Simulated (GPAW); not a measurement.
**Geometry or basis: what sets the conductance of ethane-1,2-diamine between two Au chains**

How well does ethane-1,2-diamine between two Au chains conduct once its atoms have relaxed, and how much do cheaper levels lose?

Calculated with GPAW 26.7.0; GPAW LCAO, PAW setups; relaxation of the junction within the symmetry of its start, lead ends held, in the first sound run; inputs show where later runs differ.

## Step 1: The starting structure

The cell holds 24 atoms: 12 Au, 2 N, 8 H and 2 C. Cell: a = 9.060 Å, b = 9.000 Å, c = 35.929 Å, α = 90.0°, β = 90.0°, γ = 90.0°. Regions: left lead, 6 atoms (6 Au); channel, 12 atoms (2 N, 8 H and 2 C); right lead, 6 atoms (6 Au). Vacuum lies along a and b. The structure is stacked along c, and the current runs across the ab planes.

## Step 2: Relaxation

Transmission follows bond lengths closely, so the atoms between the held lead ends are relaxed first, within whatever symmetry the start has.

run.py

```python
import json
from ase import Atoms
from ase.constraints import FixAtoms
from ase.optimize import BFGS
from gpaw import GPAW, FermiDirac

device = Atoms(
    ['Au', 'Au', 'Au', 'Au', 'Au', 'Au', 'N', 'H', 'H', 'H', 'H', 'C', 'C', 'H', 'H', 'H', 'H', 'N', 'Au', 'Au', 'Au', 'Au', 'Au', 'Au'],
    positions=[
        [4.52998, 4.50000, 1.30000],
        [4.52998, 4.50000, 3.90000],
        [4.52998, 4.50000, 6.50000],
        [4.52998, 4.50000, 9.10000],
        [4.52998, 4.50000, 11.70000],
        [4.52998, 4.50000, 14.30000],
        [3.85714, 4.50000, 16.19404],
        [3.25000, 5.31360, 16.29214],
        [3.25001, 3.68639, 16.29215],
        [5.49148, 5.38160, 17.14772],
        [5.49149, 3.61841, 17.14773],
        [4.85119, 4.50001, 17.26503],
        [4.20878, 4.50002, 18.66430],
        [3.56851, 5.38162, 18.78160],
        [3.56848, 3.61843, 18.78161],
        [5.80996, 3.68640, 19.63718],
        [5.80997, 5.31361, 19.63720],
        [5.20284, 4.50001, 19.73529],
        [4.52998, 4.50000, 21.62933],
        [4.52998, 4.50000, 24.22933],
        [4.52998, 4.50000, 26.82933],
        [4.52998, 4.50000, 29.42933],
        [4.52998, 4.50000, 32.02933],
        [4.52998, 4.50000, 34.62933]],
    cell=[[9.05997, 0.0, 0.0], [0.0, 9.0, 0.0], [0.0, 0.0, 35.92933]],
    pbc=True)

device.set_constraint(FixAtoms([0, 1, 2, 3, 4, 19, 20, 21, 22, 23]))
device.calc = GPAW(mode='lcao', basis='dzp', xc='PBE', h=0.18,
                   kpts={'size': (1, 1, 2), 'gamma': True},
                   symmetry={'tolerance': 1e-3, 'extra_ids': [1, 1, 1, 1, 1, 0, 0, 0, 0, 0, 0, 0, 0, 0, 0, 0, 0, 0, 0, 1, 1, 1, 1, 1]},
                   occupations=FermiDirac(0.1), maxiter=250,
                   mixer=dict(beta=0.1, nmaxold=8, weight=100.0),
                   convergence=dict(density=0.0001), txt='relax.txt')
path = []
opt = BFGS(device, maxstep=0.15)
opt.attach(lambda: path.append((device.get_potential_energy(), device.positions.tolist(), device.get_forces().tolist())))
relaxed = bool(opt.run(fmax=0.05, steps=50))
json.dump(dict(relaxed=relaxed, path=path, positions=device.positions.tolist(), moments=device.get_magnetic_moments().tolist(),
               forces=device.get_forces(apply_constraint=False).tolist()), open('result.json', 'w'))
```

Started as:

```console
$ OMP_NUM_THREADS=1 OPENBLAS_NUM_THREADS=1 python run.py
```

What it wrote:

```text
Step          Energy          fmax
BFGS:    0      -75.421365        2.745140
BFGS:    1      -75.685995        1.462913
BFGS:    2      -75.789738        0.281416
BFGS:    3      -75.799804        0.271499
BFGS:    4      -75.804919        0.107491
BFGS:    5      -75.806888        0.099193
BFGS:    6      -75.810467        0.122024
BFGS:    7      -75.815374        0.252837
BFGS:    8      -75.820632        0.321707
BFGS:    9      -75.824964        0.784043
BFGS:   10      -75.844802        0.474549
BFGS:   11      -75.866532        0.239325
BFGS:   12      -75.913030        0.374438
BFGS:   13      -75.944546        0.967201
BFGS:   14      -75.960566        0.908787
BFGS:   15      -75.996048        0.876428
[...]
BFGS:   23      -76.203059        0.193179
BFGS:   24      -76.212993        0.197251
BFGS:   25      -76.187564        0.350961
BFGS:   26      -76.230956        0.144851
BFGS:   27      -76.233598        0.103079
BFGS:   28      -76.235854        0.080271
BFGS:   29      -76.236986        0.064217
BFGS:   30      -76.237376        0.044282
```

It took 14 min on 1 thread of Arm Neoverse V1, shared host; peak memory 1.5 GiB.

Step by step (22 of 31):

```
step  energy less that of the first step (eV)  largest force (eV/Å)
   1                                   0.0000                2.7451
   2                                  -0.2626                1.4629
   4                                  -0.3739                0.2715
   5                                  -0.3789                0.1075
   7                                  -0.3846                0.1220
   8                                  -0.3891                0.2528
  10                                  -0.3946                0.7840
  11                                  -0.4147                0.4745
  12                                  -0.4362                0.2393
  14                                  -0.5096                0.9672
  15                                  -0.5257                0.9088
  17                                  -0.5949                0.8390
  18                                  -0.6547                0.6239
  20                                  -0.7586                0.2659
  21                                  -0.7726                0.2257
  22                                  -0.7668                0.2243
  24                                  -0.7860                0.1932
  25                                  -0.7963                0.1973
  27                                  -0.8163                0.1449
  28                                  -0.8197                0.1031
  30                                  -0.8251                0.0642
  31                                  -0.8252                0.0443
```

The atoms that moved most (Å):

```
atom      dx      dy      dz  length
 Au6  -0.749   0.000  -0.140   0.762
Au19   0.749   0.000   0.140   0.762
  H9  -0.402  -0.014   0.305   0.505
  H8  -0.402   0.014   0.305   0.505
 H16   0.402  -0.014  -0.305   0.505
 H17   0.402   0.014  -0.305   0.505
 N18   0.425   0.000  -0.179   0.461
  N7  -0.425   0.000   0.179   0.461
```

The relaxation lowered the energy of the cell by 0.825 eV (energies extrapolated to zero smearing; the optimiser's log prints free energies). The largest force left on a free atom is 0.044 eV/Å.

## Step 3: Double-zeta polarised basis

Localised orbitals split the wire into layers that couple to their neighbours alone, which is what the Green's function method needs; double zeta with polarisation is the usual level for numbers.

This step: GPAW LCAO, PAW setups; Landauer transmission from Green's functions with principal layers (ASE), zero bias (GPAW 26.7.0).

run.py

```python
import json
import numpy as np
from ase import Atoms
from ase.transport.calculators import TransportCalculator
from gpaw import GPAW, FermiDirac
from gpaw.lcao.tools import get_lcao_hamiltonian
from scipy.linalg import eigh

# The junction with lead layers at both ends, along the third cell vector
device = Atoms(
    ['Au', 'Au', 'Au', 'Au', 'Au', 'Au', 'N', 'H', 'H', 'H', 'H', 'C', 'C', 'H', 'H', 'H', 'H', 'N', 'Au', 'Au', 'Au', 'Au', 'Au', 'Au'],
    positions=[
        [4.52998, 4.50000, 1.30000],
        [4.52998, 4.50000, 3.90000],
        [4.52998, 4.50000, 6.50000],
        [4.52998, 4.50000, 9.10000],
        [4.52998, 4.50000, 11.70000],
        [3.78083, 4.50000, 14.15960],
        [3.43257, 4.50000, 16.37295],
        [2.84758, 5.32807, 16.59690],
        [2.84759, 3.67192, 16.59691],
        [5.25803, 5.39662, 16.91232],
        [5.25804, 3.60339, 16.91233],
        [4.66292, 4.50001, 17.20618],
        [4.39705, 4.50002, 18.72315],
        [3.80196, 5.39664, 19.01700],
        [3.80193, 3.60341, 19.01701],
        [6.21238, 3.67193, 19.33242],
        [6.21239, 5.32808, 19.33244],
        [5.62741, 4.50001, 19.55638],
        [5.27913, 4.50000, 21.76973],
        [4.52998, 4.50000, 24.22933],
        [4.52998, 4.50000, 26.82933],
        [4.52998, 4.50000, 29.42933],
        [4.52998, 4.50000, 32.02933],
        [4.52998, 4.50000, 34.62933]],
    cell=[[9.05997, 0.0, 0.0], [0.0, 9.0, 0.0], [0.0, 0.0, 35.92933]],
    pbc=True)

# One principal layer of the lead: the first 3 atoms of the device
lead = Atoms(
    ['Au', 'Au', 'Au'],
    positions=[
        [4.52998, 4.50000, 1.30000],
        [4.52998, 4.50000, 3.90000],
        [4.52998, 4.50000, 6.50000]],
    cell=[[9.05997, 0.0, 0.0], [0.0, 9.0, 0.0], [0.0, 0.0, 7.8]],
    pbc=True)

settings = dict(mode='lcao', basis='dzp', xc='PBE', h=0.18,
                occupations=FermiDirac(0.1), maxiter=250,
                mixer=dict(beta=0.1, nmaxold=8, weight=100.0),
                convergence=dict(density=0.0001))
energies = np.arange(-2, 2 + 1e-9, 0.025)
eta = 0.0001
n1, n2 = 1, 1
# k and -k transmit alike, so half of the mesh across the current serves
mesh = [(i, j) for i in range(n1) for j in range(n2) if (i, j) <= (-i % n1, -j % n2)]
weights = np.array([1 if (i, j) == (-i % n1, -j % n2) else 2 for i, j in mesh]) / (n1 * n2)


def ground_state(atoms, size, txt):
    atoms.calc = GPAW(kpts={'size': size, 'gamma': True}, symmetry={'tolerance': 1e-3}, txt=txt, **settings)
    atoms.get_potential_energy()
    return atoms.calc.get_fermi_level()


def blocks(atoms, fermi, points, nz, cells):
    """H - E_F S and S between cell 0 and the cells above it, at each point across the current."""
    kz = np.arange(nz) / nz
    calc = atoms.calc.fixed_density(kpts=[(*k, z) for k in points for z in kz], symmetry='off', txt=None)
    H, S = get_lcao_hamiltonian(calc)
    H = (H - fermi * S).reshape(len(H), len(points), nz, *S.shape[1:])
    S = S.reshape(H.shape[1:])
    phases = [np.exp(-2j * np.pi * kz * R) / nz for R in cells]
    return [(np.einsum('skzij,z->ksij', H, p), np.einsum('kzij,z->kij', S, p)) for p in phases]


def pair(a, b):
    return np.block([[a, b], [b.T.conj(), a]])


def count_channels(h, s, cells, nk=240):
    """Half the number of times that the lead's bands cross each energy, unfolded to its shortest repeat."""
    b = len(h) // cells
    bands = []
    for k in (np.arange(nk + 1) + 0.5) / nk:
        hk, sk = h[:b, :b].copy(), s[:b, :b].copy()
        for R in range(1, cells):
            phase, block = np.exp(2j * np.pi * k * R), slice(R * b, (R + 1) * b)
            hk += h[:b, block] * phase + (h[:b, block] * phase).T.conj()
            sk += s[:b, block] * phase + (s[:b, block] * phase).T.conj()
        w, u = eigh(sk)
        x = u[:, w > 1e-5] / w[w > 1e-5]**0.5  # drop near-dependent combinations
        bands.append(np.r_[eigh(x.T.conj() @ hk @ x, eigvals_only=True), [1e9] * (w <= 1e-5).sum()])
    below = np.array(bands)[:, :, None] < energies
    return (below[1:] != below[:-1]).sum((0, 1)) / 2


fermi_lead = ground_state(lead, (1, 1, 15), 'lead.txt')
fermi_device = ground_state(device, (1, 1, 2), 'device.txt')
T, channels, eigen, tail, misfit, shifts = [], [], [], 0.0, 0.0, []
for first in range(0, len(mesh), 192):
    points = [(i / n1, j / n2) for i, j in mesh[first:first + 192]]
    (H0k, S0k), (H1k, S1k), (H2k, _) = blocks(lead, fermi_lead, points, 5, range(3))
    [(Hk, Sk)] = blocks(device, fermi_device, points, 2, [0])
    tail = max(tail, abs(H2k).max())
    for H0, S0, H1, S1, H, S in zip(H0k, S0k, H1k, S1k, Hk, Sk):
        n = len(S0)
        # Shift the lead onto the potential of the device's first layer
        shift = ((H[:, 0, 0] - H0[:, 0, 0]) / S0[0, 0]).real.mean()
        shifts.append(shift)
        misfit = max(misfit, abs(H[:, :n, :n] - H0 - shift * S0).max())
        Tk, Ck, Ek = [], [], []
        for s in range(len(H)):
            t = s % len(H0)  # a lead without moments serves both spins
            h1, s1 = pair(H0[t] + shift * S0, H1[t] + shift * S1), pair(S0, S1)
            leads = dict(h1=h1, s1=s1, energies=energies, eta=eta, eta1=eta, eta2=eta)
            calc = TransportCalculator(h=H[s], s=S, eigenchannels=3, **leads)
            Tk.append(calc.get_transmission())
            Ek.append(np.sort(calc.eigenchannels_ne, axis=0)[::-1])
            Ck.append(count_channels(h1, s1, 6))
        T.append(Tk)
        channels.append(Ck)
        eigen.append(Ek)
T, channels = np.array(T), np.array(channels)
mean, open_channels = np.einsum('kse,k->se', T, weights), np.einsum('kse,k->se', channels, weights)

print(f'basis functions: device {len(S)}, principal layer {n}')
print(f'Fermi level: lead {fermi_lead:.4f} eV, device {fermi_device:.4f} eV; lead shifted by {np.mean(shifts):.4f} eV')
print(f'largest coupling past the next layer {tail:.2e} eV, largest misfit of the first layer {misfit:.3f} eV')
print('  E-E_F (eV)   ' + 'T (one spin)  channels')
for e, t, c in zip(energies, mean.T, open_channels.T):
    print(f'{e:10.3f}  ', *[f'{x:11.4e}' for x in t], *[f'{x:9.4f}' for x in c])

kT = 8.617333e-5 * 300
fine = np.linspace(energies[0], energies[-1], 4001)
both = np.exp(np.interp(fine, energies, np.log(np.maximum(mean.sum(0) * 2 / len(mean), 1e-30))))
fermi = lambda mu: 1 / (1 + np.exp(np.clip((fine - mu) / kT, -200, 200)))
slope = fermi(0) * (1 - fermi(0)) / kT
G = np.trapezoid(both * slope, fine) / 2
seebeck = -np.trapezoid(both * slope * fine, fine) / (2 * G * 300) * 1e6
print(f'conductance at 300 K: {G:.5g} G0 a cell; thermopower {seebeck:.4g} uV/K')
bias = [0.1, 0.2, 0.5, 1.0, 1.5, 2.0]
current = [38.74 * np.trapezoid(both * (fermi(V / 2) - fermi(-V / 2)), fine) for V in bias]
for V, I in zip(bias, current):
    print(f'current from the zero-bias T(E) at {V} V: {I:.5g} uA')
zero = abs(energies).argmin()
json.dump(dict(energies=energies.tolist(), T=mean.tolist(), channels=open_channels.tolist(), G=G, seebeck=seebeck,
               bias=bias, current=current, tail=tail, misfit=misfit, shift=np.mean(shifts), n_device=len(S), n_lead=n,
               fermi=[fermi_lead, fermi_device], energy=device.get_potential_energy(),
               moments=device.get_magnetic_moments().tolist(), mesh=mesh, weights=weights.tolist(),
               T_k=T[:, :, zero].tolist(), eigen=np.array(eigen[0]).tolist()), open('result.json', 'w'))
```

What it wrote:

```text
basis functions: device 272, principal layer 45
Fermi level: lead -4.6539 eV, device -3.8332 eV; lead shifted by -0.0076 eV
largest coupling past the next layer 2.46e-07 eV, largest misfit of the first layer 0.045 eV
  E-E_F (eV)   T (one spin)  [channel counts left out]
    -2.000    1.1463e-01
    -1.975    1.2015e-01
    -1.950    1.3571e-01
    -1.925    4.9645e-01
    -1.900    8.7445e-02
    -1.875    9.8255e-02
    -1.850    1.0363e-01
    -1.825    1.0654e-01
    -1.800    1.0765e-01
    -1.775    1.0665e-01
    -1.750    1.0273e-01
    -1.725    9.4861e-02
    -1.700    8.2337e-02
    -1.675    6.5704e-02
    -1.650    4.7441e-02
    -1.625    3.1172e-02
[...]
1.825    2.8928e-02
     1.850    2.9636e-02
     1.875    3.0375e-02
     1.900    3.1146e-02
     1.925    3.1953e-02
     1.950    3.2795e-02
     1.975    3.3677e-02
     2.000    3.4599e-02
conductance at 300 K: 0.0089272 G0 a cell; thermopower -11.83 uV/K
current from the zero-bias T(E) at 0.1 V: 0.068784 uA
current from the zero-bias T(E) at 0.2 V: 0.13542 uA
current from the zero-bias T(E) at 0.5 V: 0.33303 uA
current from the zero-bias T(E) at 1.0 V: 0.72344 uA
current from the zero-bias T(E) at 1.5 V: 1.2004 uA
current from the zero-bias T(E) at 2.0 V: 1.7526 uA
```

The job ended after 67 s (1 thread; peak memory 1.7 GiB).

This step gave:

| Property | Result |
| --- | --- |
| conductance | 0.008927 G₀ |
| largest coupling past the next principal layer | 2.46e-7 eV |
| largest misfit of the first principal layer | 0.04541 eV |
| shift that aligns the lead | -0.007587 eV |
| basis functions of the junction | 272 |
| basis functions of a principal layer | 45 |
| transmission at the Fermi level (one spin) | 0.009056 |

One spin. Table of transmission, zone mean by energy, zero at the Fermi level:

```
energy (eV)  transmission, zone mean
     -2.000                    0.115
     -1.925                    0.496
     -1.900                   0.0874
     -1.800                    0.108
     -1.700                   0.0823
     -1.600                   0.0194
     -1.500                  0.00718
     -1.400                   0.0124
     -1.300                   0.0295
     -1.200                   0.0348
     -1.100                   0.0223
     -1.000                   0.0156
     -0.900                   0.0127
     -0.800                   0.0126
     -0.700                   0.0124
     -0.600                   0.0113
     -0.500                   0.0100
     -0.400                  0.00880
     -0.300                  0.00761
     -0.200                  0.00649
     -0.100                  0.00664
      0.000                  0.00906
      0.100                  0.00998
      0.200                   0.0106
      0.300                   0.0112
      0.400                   0.0118
      0.500                   0.0124
      0.600                   0.0130
      0.700                   0.0136
      0.800                   0.0141
      0.900                   0.0151
      1.000                   0.0159
      1.100                   0.0168
      1.200                   0.0179
      1.300                   0.0190
      1.400                   0.0204
      1.500                   0.0219
      1.600                   0.0237
      1.700                   0.0258
      1.800                   0.0282
      1.900                   0.0311
      2.000                   0.0346
```

Not self-consistent under bias; the bias window is split evenly. The current through one cell, from the zero-bias transmission by bias:

```
bias (V)  current through one cell, from the zero-bias transmission (μA)
   0.100                                                          0.0688
   0.200                                                           0.135
   0.500                                                           0.333
   1.000                                                           0.723
   1.500                                                            1.20
   2.000                                                            1.75
```

Transmission of the three most open eigenchannels against energy, zero at the Fermi level:

```
energy (eV)  channel 1  channel 2  channel 3
     -2.000      0.114     2.3e-4     1.2e-5
     -1.800      0.108     1.3e-4     3.1e-6
     -1.600     0.0193     1.2e-4     3.3e-6
     -1.400     0.0123     7.9e-5     2.0e-6
     -1.200     0.0347     9.3e-5     4.6e-6
     -1.000     0.0152     2.5e-4     9.6e-5
     -0.800     0.0124     1.5e-4     4.4e-5
     -0.600     0.0112     8.4e-5     2.6e-5
     -0.400    0.00875     3.6e-5     1.3e-5
     -0.200    0.00649     7.3e-7     5.7e-8
      0.000    0.00906          0          0
      0.200     0.0106          0          0
      0.400     0.0118          0          0
      0.600     0.0130          0          0
      0.800     0.0141          0          0
      1.000     0.0159          0          0
      1.200     0.0179          0          0
      1.400     0.0204          0          0
      1.600     0.0237          0          0
      1.800     0.0282          0          0
      2.000     0.0346          0          0
```

Couplings past the next layer reach 2.5e-7 eV, small enough to drop; the matrix elements of the cell's first layer differ from the bulk lead's by up to 0.045 eV. That layer keeps its own values in the calculation, and only beyond it is the lead taken as perfect. The Fermi levels of lead and junction count from different zeros of potential, one for each periodic cell; with both set to zero, the small remaining shift is what aligns them. Without spin-orbit coupling, which is large for these atoms, channel counts and T are those of the scalar-relativistic bands. By hand: G = 0.008927 × 77.48 μS = 0.692 μS, a resistance of 1446 kΩ; at 0.1 V a linear junction would pass 0.0692 μA, and the integral over the bias window gives 0.0688 μA.

(Continued in part 2 of 3.)

[Logs are printed without paths, hosts, clocks, repeated set-up lines and the standing remarks that a program may print on its own settings, such as how far it seeks lower states.]

[Hosts, paths, dates, database ids (printed as entryN), source tags and the programs' standing remarks are cut or masked in the printed files.]
